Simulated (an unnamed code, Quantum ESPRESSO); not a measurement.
# Work function of Rh(100), 5 layers, one monolayer of Li on top sites, part 3 of 6

How much energy does it take to lift an electron out of Rh(100), 5 layers, one monolayer of Li on top sites, and how far do the settings matter?

Quantum ESPRESSO 7.5; plane-wave DFT, PBE, GBRV ultrasoft pseudopotentials; geometry and cross-check by the unnamed code with PAW datasets.

So far. Step 3 (Self-consistent run): The run needed 70 iterations to bring the estimated error under 1e-07 Ry; the largest force on any atom, held or free, is 0.59 eV/Å. Step 4 (Potential by pp.x): The vacuum is flat to 1.4 meV/Å, so its level is well defined. Inside the slab the curve depends on the local part of the pseudopotentials; only the vacuum level has a meaning of its own.

**5. Planar and running averages**

A running mean over one period damps the atomic wiggles and leaves the mean of this pseudopotential's potential.

The input, avg.in:

```
1
pot.dat
1.0
560
3
3.5904796368
```

Launch:

```
> OMP_NUM_THREADS=1 average.x < avg.in > avg.out
```

Output:

```text
[banner, memory and clock lines left out]
Program AVERAGE v.7.5 starts

          URL

     Reading header from file  pot.dat
     Reading data from file  pot.dat
     Output written to file avg.dat

[...]
```

Numbers from this step:

| Item | Value |
| --- | --- |
| average.x's running mean inside the slab, on the run's own zero | -4.595 eV |
| mean potential by an exact Fourier window inside the slab, on the run's own zero | -4.591 eV |

Electrostatic potential energy of an electron, with the sawtooth; zero at the Fermi level; window 1.9000 Å. The potential energy by z:

```
z (Å)  planar mean (eV)  running mean (eV)
  0.0              4.74               4.61
  0.5              5.06               4.90
  1.0              5.06               5.05
  1.5              5.06               5.06
  2.0              5.06               5.06
  2.5              5.06               5.06
  3.0              5.06               5.06
  3.5              5.06               5.06
  4.0              5.06               5.06
  4.5              5.05               5.05
  5.0              5.05               5.04
  5.5              5.02               4.98
  6.0              4.93               4.76
  6.5              4.58               3.94
  7.0              3.29              0.961
  7.5             -2.13              -4.23
  8.0             -12.8              -8.36
  8.5             -14.4              -9.58
  9.0             -5.49              -9.57
  9.5             -5.70              -9.67
 10.0             -14.8              -10.0
 10.5             -13.5              -10.1
 11.0             -4.42              -9.84
 11.5             -7.71              -9.89
 12.0             -15.6              -10.0
 12.5             -11.6              -9.61
 13.0             -2.87              -9.13
 13.5             -8.22              -9.44
 14.0             -15.8              -10.1
 14.5             -11.2              -10.3
 15.0             -4.00              -10.2
 15.5             -11.2              -10.0
 16.0             -15.4              -9.28
 16.5             -6.79              -6.58
 17.0              1.67              -2.52
 17.5              1.57             -0.548
 18.0             -2.49              -1.16
 18.5             -3.71              -1.66
 19.0            -0.789             -0.827
 19.5              1.63              0.972
 20.0              2.87               2.47
 20.5              3.42               3.23
 21.0              3.65               3.57
 21.5              3.74               3.71
 22.0              3.77               3.76
 22.5              3.78               3.78
 23.0              3.79               3.79
 23.5              3.79               3.79
 24.0              3.79               3.79
 24.5              3.79               3.79
 25.0              3.79               3.80
 25.5              3.79               3.92
 26.0              4.03               4.20
 26.5              4.62               4.54
```

Where the running mean is not flat inside, average.x's window, rounded to the grid, doesn't match the spacings there.

**6. Density by pp.x**

plot_num = 0 writes the valence density.

The input, rho.in:

```
&inputpp
  prefix = 'scf'
  outdir = './out'
  filplot = 'rho.dat'
  plot_num = 0
/
```

Launch:

```
> OMP_NUM_THREADS=1 mpirun -n 4 pp.x -in rho.in > rho.out
```

Output:

```text
[banner, memory and clock lines left out]
Program POST-PROC v.7.5 starts

          URL

     ./out/scf.save/

     IMPORTANT: XC functional enforced from input :
     Exchange-correlation= PBE
                           (   1   4   3   4   0   0   0)
     Any further DFT definition will be discarded
     Please, verify this is what you really want

     negative rho (up, down):  2.962E-01 0.000E+00

     Adding external electric field

     Computed dipole along edir(3) :
        Dipole                0.0955 Ry au,          0.2427 Debye
        Dipole field          0.0009 Ry au,

        Potential amp.       -0.0893 Ry
        Total length         48.2560 bohr

     Calling punch_plot, plot_num =   0
     Writing data to file  rho.dat
     Message from routine chdens:
     namelist plot not found or invalid, exiting
```

This step gave:

| Item | Value |
| --- | --- |
| electrons by integration | 78.00 e |

Mean over planes. The valence density, planar mean by z:

```
z (Å)  valence density, planar mean (e/Å³)
  4.5                               1.0e-4
  5.0                               3.6e-4
  5.5                              0.00133
  6.0                              0.00484
  6.5                               0.0181
  7.0                               0.0699
  7.5                                0.339
  8.0                                 1.54
  8.5                                 1.66
  9.0                                0.601
  9.5                                0.593
 10.0                                 1.66
 10.5                                 1.55
 11.0                                0.487
 11.5                                0.779
 12.0                                 1.67
 12.5                                 1.32
 13.0                                0.405
 13.5                                0.839
 14.0                                 1.67
 14.5                                 1.24
 15.0                                0.472
 15.5                                 1.31
 16.0                                 1.65
 16.5                                0.745
 17.0                                0.182
 17.5                               0.0901
 18.0                                0.205
 18.5                                0.389
 19.0                               0.0432
 19.5                               0.0258
 20.0                               0.0147
 20.5                              0.00696
 21.0                              0.00291
 21.5                              0.00113
 22.0                               4.3e-4
 22.5                               1.6e-4
```

Valence density in the ca plane at fractional y = 0.000, with atoms of Rh and Li within 0.2 Å of it. It is the smooth field of the valence electrons, not physical close to the nuclei.

Ten steps, logarithmic in the rise over the least value, from '0' (0 e/Å³) to '9' (11 e/Å³), each cell a mean:
```
53222358897422224788853148720000000000000000
43222246875322223578642113210000000000000000
32222234443222222344421110000000000000000000
22232223332223322233221110000000000000000000
22232223333222222333321111000000000000000000
32222235664322223466532111100000000000000000
53222258886322224688852136510000000000000000
63212368188422224883963259830000000000000000
```
Columns run along c (16.0 Å, from fractional 0.34 to 0.94 of the cell), rows up along a (2.7 Å). Atoms in or near the plane, at fractional coordinates: Rh at (0.45, 0.00), Rh at (0.60, 0.00), Li at (0.69, 0.00).

The density integrates to 78.000 electrons, as the 78 of the input ask.

**7. Projected density of states**

projwfc.x splits the states by atom and orbital; the spilling says how much the atomic basis misses.

The input, pdos.in:

```
&projwfc
  prefix = 'scf'
  outdir = './out'
  filpdos = 'pdos'
  Emin = -2.643
  Emax = 9.357
  DeltaE = 0.1
  ngauss = 0
  degauss = 0.01
/
```

Launch:

```
> OMP_NUM_THREADS=1 mpirun -n 4 projwfc.x -in pdos.in > pdos.out
```

Output:

```text
[banner, memory and clock lines left out]
Program PROJWFC v.7.5 starts

          URL

     ./out/scf.save/

     IMPORTANT: XC functional enforced from input :
     Exchange-correlation= PBE
                           (   1   4   3   4   0   0   0)
     Any further DFT definition will be discarded
     Please, verify this is what you really want

     negative rho (up, down):  2.962E-01 0.000E+00

     Adding external electric field

     Computed dipole along edir(3) :
        Dipole                0.0955 Ry au,          0.2427 Debye
        Dipole field          0.0009 Ry au,

        Potential amp.       -0.0893 Ry
        Total length         48.2560 bohr

     Gaussian broadening (read from input): ngauss,degauss=   0    0.010000

     Calling projwave ....
     one sub-group per band group will be used

     linear algebra parallelized on   4 procs

  Problem Sizes
  natomwfc =           65
  nx       =           33
  nbnd     =           47
  nkstot   =           52
  npwx     =         1412
  nkb      =          124

     Atomic states used for projection
     (read from pseudopotential files):

     state #   1: atom   1 (Rh ), wfc  1 (l=1 m= 1)
     state #   2: atom   1 (Rh ), wfc  1 (l=1 m= 2)
     state #   3: atom   1 (Rh ), wfc  1 (l=1 m= 3)
     state #   4: atom   1 (Rh ), wfc  2 (l=2 m= 1)
     state #   5: atom   1 (Rh ), wfc  2 (l=2 m= 2)
     state #   6: atom   1 (Rh ), wfc  2 (l=2 m= 3)
     state #   7: atom   1 (Rh ), wfc  2 (l=2 m= 4)
     state #   8: atom   1 (Rh ), wfc  2 (l=2 m= 5)
     state #   9: atom   1 (Rh ), wfc  3 (l=0 m= 1)
     state #  10: atom   1 (Rh ), wfc  4 (l=1 m= 1)
     state #  11: atom   1 (Rh ), wfc  4 (l=1 m= 2)
     state #  12: atom   1 (Rh ), wfc  4 (l=1 m= 3)
     state #  13: atom   2 (Rh ), wfc  1 (l=1 m= 1)
     state #  14: atom   2 (Rh ), wfc  1 (l=1 m= 2)
     state #  15: atom   2 (Rh ), wfc  1 (l=1 m= 3)
     state #  16: atom   2 (Rh ), wfc  2 (l=2 m= 1)
     state #  17: atom   2 (Rh ), wfc  2 (l=2 m= 2)
     state #  18: atom   2 (Rh ), wfc  2 (l=2 m= 3)
     state #  19: atom   2 (Rh ), wfc  2 (l=2 m= 4)
     state #  20: atom   2 (Rh ), wfc  2 (l=2 m= 5)
     state #  21: atom   2 (Rh ), wfc  3 (l=0 m= 1)
     state #  22: atom   2 (Rh ), wfc  4 (l=1 m= 1)
     state #  23: atom   2 (Rh ), wfc  4 (l=1 m= 2)
     state #  24: atom   2 (Rh ), wfc  4 (l=1 m= 3)
     state #  25: atom   3 (Rh ), wfc  1 (l=1 m= 1)
     state #  26: atom   3 (Rh ), wfc  1 (l=1 m= 2)
     state #  27: atom   3 (Rh ), wfc  1 (l=1 m= 3)
     state #  28: atom   3 (Rh ), wfc  2 (l=2 m= 1)
     state #  29: atom   3 (Rh ), wfc  2 (l=2 m= 2)
     state #  30: atom   3 (Rh ), wfc  2 (l=2 m= 3)
     state #  31: atom   3 (Rh ), wfc  2 (l=2 m= 4)
     state #  32: atom   3 (Rh ), wfc  2 (l=2 m= 5)
     state #  33: atom   3 (Rh ), wfc  3 (l=0 m= 1)
     state #  34: atom   3 (Rh ), wfc  4 (l=1 m= 1)
     state #  35: atom   3 (Rh ), wfc  4 (l=1 m= 2)
     state #  36: atom   3 (Rh ), wfc  4 (l=1 m= 3)
     state #  37: atom   4 (Rh ), wfc  1 (l=1 m= 1)
     state #  38: atom   4 (Rh ), wfc  1 (l=1 m= 2)
     state #  39: atom   4 (Rh ), wfc  1 (l=1 m= 3)
     state #  40: atom   4 (Rh ), wfc  2 (l=2 m= 1)
     state #  41: atom   4 (Rh ), wfc  2 (l=2 m= 2)
     state #  42: atom   4 (Rh ), wfc  2 (l=2 m= 3)
     state #  43: atom   4 (Rh ), wfc  2 (l=2 m= 4)
     state #  44: atom   4 (Rh ), wfc  2 (l=2 m= 5)
     state #  45: atom   4 (Rh ), wfc  3 (l=0 m= 1)
     state #  46: atom   4 (Rh ), wfc  4 (l=1 m= 1)
     state #  47: atom   4 (Rh ), wfc  4 (l=1 m= 2)
     state #  48: atom   4 (Rh ), wfc  4 (l=1 m= 3)
     state #  49: atom   5 (Rh ), wfc  1 (l=1 m= 1)
     state #  50: atom   5 (Rh ), wfc  1 (l=1 m= 2)
     state #  51: atom   5 (Rh ), wfc  1 (l=1 m= 3)
     state #  52: atom   5 (Rh ), wfc  2 (l=2 m= 1)
     state #  53: atom   5 (Rh ), wfc  2 (l=2 m= 2)
     state #  54: atom   5 (Rh ), wfc  2 (l=2 m= 3)
     state #  55: atom   5 (Rh ), wfc  2 (l=2 m= 4)
     state #  56: atom   5 (Rh ), wfc  2 (l=2 m= 5)
     state #  57: atom   5 (Rh ), wfc  3 (l=0 m= 1)
     state #  58: atom   5 (Rh ), wfc  4 (l=1 m= 1)
     state #  59: atom   5 (Rh ), wfc  4 (l=1 m= 2)
     state #  60: atom   5 (Rh ), wfc  4 (l=1 m= 3)
     state #  61: atom   6 (Li ), wfc  1 (l=0 m= 1)
     state #  62: atom   6 (Li ), wfc  2 (l=0 m= 1)
     state #  63: atom   6 (Li ), wfc  3 (l=1 m= 1)
     state #  64: atom   6 (Li ), wfc  3 (l=1 m= 2)
     state #  65: atom   6 (Li ), wfc  3 (l=1 m= 3)

[... projections of each state ...]
Lowdin Charges:

     Atom #   1: total charge =  14.9585, s =  0.3327,
     Atom #   1: total charge =  14.9585, p =  6.7211, pz=  2.1720, px=  2.2745, py=  2.2745,
     Atom #   1: total charge =  14.9585, d =  7.9047, dz2=  1.6799, dxz=  1.5741, dyz=  1.5741, dx2-y2=  1.5106, dxy=  1.5660,
     Atom #   2: total charge =  15.0124, s =  0.2910,
     Atom #   2: total charge =  15.0124, p =  6.9517, pz=  2.3304, px=  2.3106, py=  2.3106,
     Atom #   2: total charge =  15.0124, d =  7.7697, dz2=  1.6710, dxz=  1.4754, dyz=  1.4754, dx2-y2=  1.5290, dxy=  1.6190,
     Atom #   3: total charge =  14.9893, s =  0.2848,
     Atom #   3: total charge =  14.9893, p =  6.9130, pz=  2.3078, px=  2.3026, py=  2.3026,
     Atom #   3: total charge =  14.9893, d =  7.7914, dz2=  1.6394, dxz=  1.4983, dyz=  1.4983, dx2-y2=  1.4811, dxy=  1.6744,
     Atom #   4: total charge =  14.9924, s =  0.2872,
     Atom #   4: total charge =  14.9924, p =  6.9288, pz=  2.3187, px=  2.3050, py=  2.3050,
     Atom #   4: total charge =  14.9924, d =  7.7763, dz2=  1.6603, dxz=  1.4809, dyz=  1.4809, dx2-y2=  1.5128, dxy=  1.6413,
     Atom #   5: total charge =  15.0509, s =  0.2926,
     Atom #   5: total charge =  15.0509, p =  6.8455, pz=  2.2663, px=  2.2896, py=  2.2896,
     Atom #   5: total charge =  15.0509, d =  7.9129, dz2=  1.7588, dxz=  1.5279, dyz=  1.5279, dx2-y2=  1.5169, dxy=  1.5815,
     Atom #   6: total charge =   2.9255, s =  2.2353,
     Atom #   6: total charge =   2.9255, p =  0.6901, pz=  0.2144, px=  0.2379, py=  0.2379,
     Atom #   6: total charge =   2.9255, d =  0.0000, dz2=  0.0000, dxz=  0.0000, dyz=  0.0000, dx2-y2=  0.0000, dxy=  0.0000,
     Spilling Parameter:   0.0009
```

This step gave:

```
spilling of the projection : 9.00e-4
```

Projected DOS an atom over height of the atomic layer and energy from the Fermi level. Columns are the atomic layers from the bottom up.

Ten even steps from '_' (0.00 states/eV) to '@' (2.50 states/eV), each cell a mean:
```
----------..
**##%%##**::
##**==++**..
@@++====##..
@@==**++%%..
##==**++%%..
##====++**__
@@++++**@@__
****##****__
**##@@**%%__
++==**==++__
++++==++==__
==**--**++__
==%%==##==__
--%%##%%++__
..**%%**::__
__--==--..__
____________
____________
____________
____________
____________
```
Columns: height of the atomic layer (Å) from 8.3 to 18.3 (not evenly spaced); rows upwards: energy from the Fermi level (eV) from -8.00 to 1.000.

The atomic orbitals miss 0.1 % of the occupied states; for empty states the projections can miss much more.

[end of part 3 of 6]

[Logs are printed without paths, hosts, clocks, repeated set-up lines and the standing remarks that a program may print on its own settings, such as how far it seeks lower states.]

[Hosts, paths, dates, database ids (printed as entryN), source tags and the programs' standing remarks are cut or masked in the printed files.]

[Maps of the electrostatic potential energy from the unnamed code leave out the sawtooth potential of an applied field or a dipole correction, so their vacuum need not be flat; planar profiles and work functions include it.]
